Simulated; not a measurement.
# What other settings do to the phonons of ZnSn2 (built on the sites of a database entry of Hf2Zn), part 2 of 2

Wanted: the effect of changed and faulty phonon settings on ZnSn2 (built on the sites of a database entry of Hf2Zn).

DFT PBEsol, scalar-relativistic, plane waves, PAW.

So far, highest frequency on the path or at a solved wavevector (cm⁻¹): step 3 (response at finite wavevector) 130.

The structure was built from a prototype and need not be the compound's stable phase.

**4. Test: one atom moved**

The change under test: one atom moved. Away from rest the second derivatives are not those of a minimum. Against the base run the input also has no q mesh and a cap on SCF iterations.

Input file input.yaml:

```yaml
crystal:
  lattice:
    - [-1.671120863, 1.671120863, 6.0600891015]
    - [1.671120863, -1.671120863, 6.0600891015]
    - [1.671120863, 1.671120863, -6.0600891015]
  atoms:
    - { symbol: Sn, position: [0.6483029203, 0.6722389508, 0.0239360305] }
    - { symbol: Sn, position: [0.3516970797, 0.3516970797, 0.0] }
    - { symbol: Zn, position: [0.0, 0.0, 0.0] }
kpoints:
  mp_grid: { grid: [20, 20, 20] }
hamiltonian:
  xc: pbesol
scf:
  occupations: { method: methfessel_paxton, width: 0.2 }
  max_iter: 100
output:
  eigenvalues: true
phonons:
  method: dfpt
```

The run is started by

```bash
$ dft run input.yaml --threads 4 --pin off --max-ram 14336MiB --backend cpu --events-out ev --progress --plain --runs-dir out
```

Numbers of over 12 decimals in the logs are rounded to 6 here.

The log of the run:

```text
zone centre: on kpoints.mp_grid the ground state, and the responses unless they are solved on pairs of k-points, stand on 2112 of the mesh's 8000 k-points, reduced under 2 symmetry operations, with k and −k counted as one. Each operation leaves every solved displacement unchanged or reverses it
Engine: dft, x86_64-unknown-linux-gnu
Pseudopotentials: kind: paw
Pseudopotential: Sn, paw, valence charge 14, recommended cutoff 420 eV (normal), Sn.paw
Pseudopotential: Zn, paw, valence charge 12, recommended cutoff 420 eV (normal), Zn.paw
Functional definition: PBEsol
  exchange = pbesol_x
  correlation = pbesol_c
Crystal: 3 atoms, lattice volume = 67.695 Å³
Basis set: ecut = 420 eV, 1369 PW (Γ), exchange–correlation on 90×90×90 points (8 copies of the dense FFT grid, shifted against one another)
Bands: 24, of which v1, the nominal top of the filled ones, is band 20 counted from 1 (19 counted from 0)
Symmetry: 2 space group operations
k-points: 2112 of 8000 (time reversal used)
Non-local potential: Sn, projectors of the file, l = 0: 2, l = 1: 2, l = 2: 2, l = 3: 2
Non-local potential: Zn, projectors of the file, l = 0: 2, l = 1: 2, l = 2: 3, l = 3: 1
PAW form: soft (Blöchl's): semilocal exchange-correlation on the pseudo side does not see the compensation charge
PAW frozen core: Sn, regenerated for the run's functional, and the local potential with it (the file was generated under x = pbe(κ = 0.804, μ = 0.219515), c = pbe(β = 0.066725))
PAW frozen core: Zn, regenerated for the run's functional, and the local potential with it (the file was generated under x = pbe(κ = 0.804, μ = 0.219515), c = pbe(β = 0.066725))
PAW one-centre angular grid: Sn, 590 points (default); XC on 64 Gauss nodes
PAW one-centre angular grid: Zn, 590 points (default); XC on 64 Gauss nodes
Initial density: superposition of atomic densities (neutral atoms: chi_scale 0, normalization atom), corrected by the library's trained network
Initial wavefunctions: pseudopotential atomic-orbital guess
Functional: x = pbesol(κ = 0.804, μ = 0.123457), c = pbesol(β = 0.046)
SCF iter   1: F=—  HF=-15180.200572 eV  |F-HF|=—  |Δ(HF+E_count)|=         —  Δρ=3.10e-3  dr2=3.64e-3  ethr=1.77e-3  ⟨swp⟩=5.4  Hψ=227376  notcnv=0
preconditioner: auto → Kerker (q_TF=auto, 2.499 Å⁻¹)  [metal: Δε(μ)=0.001 eV  Ē_g=16.460 eV  σ=0.200 eV  W_gap=0.01  n_scr=20 (ndim 8)  ℏωp=28.5 eV  f_vac=0.000  D(μ)=1.20/eV (n_scr^D=2)]
SCF iter   2: F=—  HF=-15180.197498 eV  |F-HF|=—  |Δ(HF+E_count)|=   3.07e-3  S|Δr|=    0.00e0  Δρ=1.31e-3  dr2=8.24e-4  ethr=9.10e-6  ⟨swp⟩=2.0  Hψ=86124  notcnv=0
SCF iter   3: F=—  HF=-15180.197108 eV  |F-HF|=—  |Δ(HF+E_count)|=   3.90e-4  S|Δr|=    0.00e0  Δρ=7.74e-4  dr2=2.57e-4  ethr=2.06e-6  ⟨swp⟩=2.0  Hψ=92058  notcnv=0
SCF iter   4: F=—  HF=-15180.197024 eV  |F-HF|=—  |Δ(HF+E_count)|=   8.42e-5  S|Δr|=    0.00e0  Δρ=1.30e-4  dr2=8.40e-6  ethr=6.42e-7  ⟨swp⟩=2.0  Hψ=86865  notcnv=0
SCF iter   5: F=—  HF=-15180.197023 eV  |F-HF|=—  |Δ(HF+E_count)|=   1.27e-6  S|Δr|=    0.00e0  Δρ=1.38e-4  dr2=1.01e-5  ethr=2.10e-8  ⟨swp⟩=2.0  Hψ=92793  notcnv=0
SCF iter   6: F=—  HF=-15180.197017 eV  |F-HF|=—  |Δ(HF+E_count)|=   5.64e-6  S|Δr|=    0.00e0  Δρ=3.85e-5  dr2=9.78e-7  ethr=2.10e-8  ⟨swp⟩=2.0  Hψ=92339  notcnv=0
SCF iter   7: F=—  HF=-15180.197015 eV  |F-HF|=—  |Δ(HF+E_count)|=   2.46e-6  S|Δr|=    0.00e0  Δρ=5.39e-6  dr2=2.11e-8  ethr=2.44e-9  ⟨swp⟩=2.0  Hψ=92750  notcnv=0
SCF iter   8: F=—  HF=-15180.197015 eV  |F-HF|=—  |Δ(HF+E_count)|=   7.02e-9  S|Δr|=    0.00e0  Δρ=2.06e-6  dr2=2.21e-9  ethr=5.27e-11  ⟨swp⟩=2.0  Hψ=92989  notcnv=0
SCF iter   9: F=—  HF=-15180.197015 eV  |F-HF|=—  |Δ(HF+E_count)|=  1.27e-10  S|Δr|=    0.00e0  Δρ=1.46e-6  dr2=9.45e-10  ethr=5.51e-12  ⟨swp⟩=2.0  Hψ=93254  notcnv=0
SCF iter  10: F=—  HF=-15180.197015 eV  |F-HF|=—  |Δ(HF+E_count)|=  5.28e-10  S|Δr|=    0.00e0  Δρ=3.74e-7  dr2=7.07e-11  ethr=2.36e-12  ⟨swp⟩=2.0  Hψ=82731  notcnv=0
SCF iter  11: F=-15180.197015 eV  HF=-15180.197015 eV  |F-HF|=7.28e-12  |Δ(HF+E_count)|=  3.27e-11  S|Δr|=    0.00e0  Δρ=6.75e-8  dr2=2.48e-12  ethr=1.00e-12  ⟨swp⟩=6.3  Hψ=245306  notcnv=0
SCF 1 converged in 11 iterations: F = -15180.197015 eV  dr2 = 2.48e-12
[...]
DFPT response loops at Γ: preconditioner auto → Kerker (q_TF=auto, 2.499 Å⁻¹) (partly filled bands, converged f_vac=0.000); β = 1.00, the filter's whole step (`scf.mixing.beta` (0.50) is not read by the response loops under this deck's `scf.mixing.preconditioner`; to damp them name `kerker` or `kerker_dos`, under which they read `scf.mixing.beta`, and type it under 1.00, their step now; both keys bind the ground state too); Broyden in place of MSR1
```

It took 12 min on 4 threads of Intel Xeon 6975P-C (Granite Rapids), shared host; peak memory 9.4 GiB.

The run was cut off at the time limit after its SCF cycle had converged; no result of it is taken.

The program's message: “Warning: RAYON”

The fault put into the input: an atom off its rest position.

**5. Test: cold smearing 0.2 eV**

The change under test: cold smearing 0.2 eV. Smearing changes how the states near the Fermi level or the gap screen a displacement.

Input file input.yaml:

```yaml
crystal:
  lattice:
    - [-1.671120863, 1.671120863, 6.0600891015]
    - [1.671120863, -1.671120863, 6.0600891015]
    - [1.671120863, 1.671120863, -6.0600891015]
  atoms:
    - { symbol: Sn, position: [0.6483029203, 0.6483029203, 0.0] }
    - { symbol: Sn, position: [0.3516970797, 0.3516970797, 0.0] }
    - { symbol: Zn, position: [0.0, 0.0, 0.0] }
kpoints:
  mp_grid: { grid: [20, 20, 20] }
hamiltonian:
  xc: pbesol
scf:
  occupations: { method: cold, width: 0.2 }
output:
  eigenvalues: true
phonons:
  method: dfpt
  qmesh: [2, 2, 2]
  temperatures: { t_max: 1000, t_step: 50 }
  qpath:
    path:
      - [[0.0, 0.0, 0.0], [0.0, 0.0, 0.5], [0.25, 0.25, 0.25], [0.0, 0.5, 0.0], [0.0, 0.0, 0.0], [0.5, 0.5, -0.5], [0.26901068, 0.73098932, -0.26901068]]
      - [[-0.26901068, 0.26901068, 0.26901068], [0.0, 0.0, 0.0]]
      - [[0.0, 0.0, 0.5], [-0.03802137, 0.03802137, 0.5]]
      - [[0.5, 0.5, -0.03802137], [0.5, 0.5, -0.5]]
    npoints: 10
```

The log of the run:

```text
Warning: phonons: the dynamical matrix that this run interpolates holds no multipole term above the dipole-dipole one, and a site of this crystal is no centre of inversion, so its interpolated transverse optical and acoustic branches and sound speeds can stay off near Gamma, and the density of states and the thermodynamics with them. What a run solves at a wave vector of phonons.qpoints, Gamma apart, where the deck admits one, is free of this, and under fd what a larger phonons.supercell samples
Engine: dft, x86_64-unknown-linux-gnu
Pseudopotentials: kind: paw
Pseudopotential: Sn, paw, valence charge 14, recommended cutoff 420 eV (normal), Sn.paw
Pseudopotential: Zn, paw, valence charge 12, recommended cutoff 420 eV (normal), Zn.paw
Functional definition: PBEsol
  exchange = pbesol_x
  correlation = pbesol_c
Crystal: 3 atoms, lattice volume = 67.695 Å³
Basis set: ecut = 420 eV, 1369 PW (Γ), exchange–correlation on 90×90×90 points (8 copies of the dense FFT grid, shifted against one another)
Bands: 24, of which v1, the nominal top of the filled ones, is band 20 counted from 1 (19 counted from 0)
Symmetry: 16 space group operations
k-points: 641 of 8000
Non-local potential: Sn, projectors of the file, l = 0: 2, l = 1: 2, l = 2: 2, l = 3: 2
Non-local potential: Zn, projectors of the file, l = 0: 2, l = 1: 2, l = 2: 3, l = 3: 1
PAW form: soft (Blöchl's): semilocal exchange-correlation on the pseudo side does not see the compensation charge
PAW frozen core: Sn, regenerated for the run's functional, and the local potential with it (the file was generated under x = pbe(κ = 0.804, μ = 0.219515), c = pbe(β = 0.066725))
PAW frozen core: Zn, regenerated for the run's functional, and the local potential with it (the file was generated under x = pbe(κ = 0.804, μ = 0.219515), c = pbe(β = 0.066725))
PAW one-centre angular grid: Sn, 590 points (default); XC on 64 Gauss nodes
PAW one-centre angular grid: Zn, 590 points (default); XC on 64 Gauss nodes
Initial density: superposition of atomic densities (neutral atoms: chi_scale 0, normalization atom), corrected by the library's trained network
Initial wavefunctions: pseudopotential atomic-orbital guess
Functional: x = pbesol(κ = 0.804, μ = 0.123457), c = pbesol(β = 0.046)
SCF iter   1: F=—  HF=-15180.202769 eV  |F-HF|=—  |Δ(HF+E_count)|=         —  Δρ=3.08e-3  dr2=3.60e-3  ethr=1.77e-3  ⟨swp⟩=5.4  Hψ=68973  notcnv=0
preconditioner: auto → Kerker (q_TF=auto, 2.499 Å⁻¹)  [metal: Δε(μ)=0.007 eV  Ē_g=16.459 eV  σ=0.200 eV  W_gap=0.02  n_scr=20 (ndim 8)  ℏωp=28.5 eV  f_vac=0.000  D(μ)=1.19/eV (n_scr^D=2)]
SCF iter   2: F=—  HF=-15180.199721 eV  |F-HF|=—  |Δ(HF+E_count)|=   3.05e-3  S|Δr|=    0.00e0  Δρ=1.31e-3  dr2=8.04e-4  ethr=9.00e-6  ⟨swp⟩=2.0  Hψ=26193  notcnv=0
SCF iter   3: F=—  HF=-15180.199335 eV  |F-HF|=—  |Δ(HF+E_count)|=   3.86e-4  S|Δr|=    0.00e0  Δρ=7.67e-4  dr2=2.51e-4  ethr=2.01e-6  ⟨swp⟩=2.0  Hψ=27898  notcnv=0
SCF iter   4: F=—  HF=-15180.199252 eV  |F-HF|=—  |Δ(HF+E_count)|=   8.27e-5  S|Δr|=    0.00e0  Δρ=1.27e-4  dr2=7.73e-6  ethr=6.29e-7  ⟨swp⟩=2.0  Hψ=26345  notcnv=0
SCF iter   5: F=—  HF=-15180.199251 eV  |F-HF|=—  |Δ(HF+E_count)|=   9.07e-7  S|Δr|=    0.00e0  Δρ=1.36e-4  dr2=9.80e-6  ethr=1.93e-8  ⟨swp⟩=2.0  Hψ=28132  notcnv=0
SCF iter   6: F=—  HF=-15180.199245 eV  |F-HF|=—  |Δ(HF+E_count)|=   5.89e-6  S|Δr|=    0.00e0  Δρ=3.85e-5  dr2=9.56e-7  ethr=1.93e-8  ⟨swp⟩=2.0  Hψ=27974  notcnv=0
SCF iter   7: F=—  HF=-15180.199243 eV  |F-HF|=—  |Δ(HF+E_count)|=   2.44e-6  S|Δr|=    0.00e0  Δρ=6.48e-6  dr2=2.79e-8  ethr=2.39e-9  ⟨swp⟩=2.0  Hψ=28105  notcnv=0
SCF iter   8: F=—  HF=-15180.199243 eV  |F-HF|=—  |Δ(HF+E_count)|=   1.13e-8  S|Δr|=    0.00e0  Δρ=2.05e-6  dr2=2.20e-9  ethr=6.97e-11  ⟨swp⟩=2.0  Hψ=28119  notcnv=0
SCF iter   9: F=—  HF=-15180.199243 eV  |F-HF|=—  |Δ(HF+E_count)|=  7.28e-11  S|Δr|=    0.00e0  Δρ=1.35e-6  dr2=8.09e-10  ethr=5.49e-12  ⟨swp⟩=2.0  Hψ=28254  notcnv=0
SCF iter  10: F=—  HF=-15180.199243 eV  |F-HF|=—  |Δ(HF+E_count)|=  4.40e-10  S|Δr|=    0.00e0  Δρ=3.39e-7  dr2=5.98e-11  ethr=2.02e-12  ⟨swp⟩=2.0  Hψ=25119  notcnv=0
SCF iter  11: F=-15180.199243 eV  HF=-15180.199243 eV  |F-HF|=1.82e-12  |Δ(HF+E_count)|=  3.09e-11  S|Δr|=    0.00e0  Δρ=6.13e-8  dr2=2.25e-12  ethr=1.00e-12  ⟨swp⟩=6.4  Hψ=73591  notcnv=0
SCF 1 converged in 11 iterations: F = -15180.199243 eV  dr2 = 2.25e-12
[...]
eigensolver tolerance schedule: the retry pair's looser diagonalisation over-reported the residual by 101906.41 of it (diagonalisation noise at an unbounded share of the residual, at the tolerance the schedule requests for it); recorded, not acted on — ethr = c·dr2/N_el stays at c = 1.0e-1
[...]
SCF 2 converged in 6 iterations: F = -15180.199243 eV  dr2 = 5.51e-12
phonons: the bands overlap, so this run is a metal and interpolates without the dipole-dipole term. If the crystal is really an insulator or semiconductor, its LO-TO splitting is missing
NSCF: frozen V_eff on 641 k-points
NSCF: frozen V_eff on 1166 k-points
DFPT response loops at q = (0, 0, 0) (fractional): preconditioner auto → Kerker (q_TF=auto, 2.499 Å⁻¹) (partly filled bands, converged f_vac=0.000); β = 1.00, the filter's whole step (`scf.mixing.beta` (0.50) is not read by the response loops under this deck's `scf.mixing.preconditioner`; to damp them name `kerker` or `kerker_dos`, under which they read `scf.mixing.beta`, and type it under 1.00, their step now; both keys bind the ground state too); Broyden in place of MSR1
NSCF: frozen V_eff on 4224 k-points
DFPT response loops at q = (0, 0, -0.5) (fractional): mixed as the last ones told, above
NSCF: frozen V_eff on 4224 k-points
DFPT response loops at q = (0, -0.5, 0) (fractional): mixed as the last ones told, above
```

It took 12 min on 4 threads; peak memory 8.7 GiB.

The run was cut off at the time limit after its SCF cycle had converged; no result of it is taken.

The program's message: “Warning: rende”

**6. Summary of results**

| Quantity | Value |
| --- | --- |
| highest optical mode at the zone centre (no LO-TO term), base | 125 cm⁻¹ |
| lowest optical zone-centre mode, base | 37.0 cm⁻¹ |

What this shows: With one atom moved the run was stopped at its time limit after 693 s, which says nothing on the setting. With cold smearing 0.2 eV the run was stopped at its time limit after 729 s, which says nothing on the setting. The q mesh stands for a supercell only 6.7 Å across, so branches between the solved wavevectors are rough. With no gap, or one that is small against the smearing, the frequencies hang on the k mesh and the smearing, most of all near Kohn anomalies. Spin-orbit coupling is left out, which can matter for the heavy elements here. A phonon run warned that its eigensolver left some bands unconverged in a pass. The starting cell was built on a prototype and not taken from a measurement, so the phase need not exist. These are harmonic frequencies at zero temperature: anharmonic shifts, linewidths and thermal expansion are left out.

[Logs are printed without paths, hosts, clocks, repeated set-up lines and the standing remarks that a program may print on its own settings, such as how far it seeks lower states.]

[Hosts, paths, dates, database ids (printed as entryN), source tags and the programs' standing remarks are cut or masked in the printed files.]
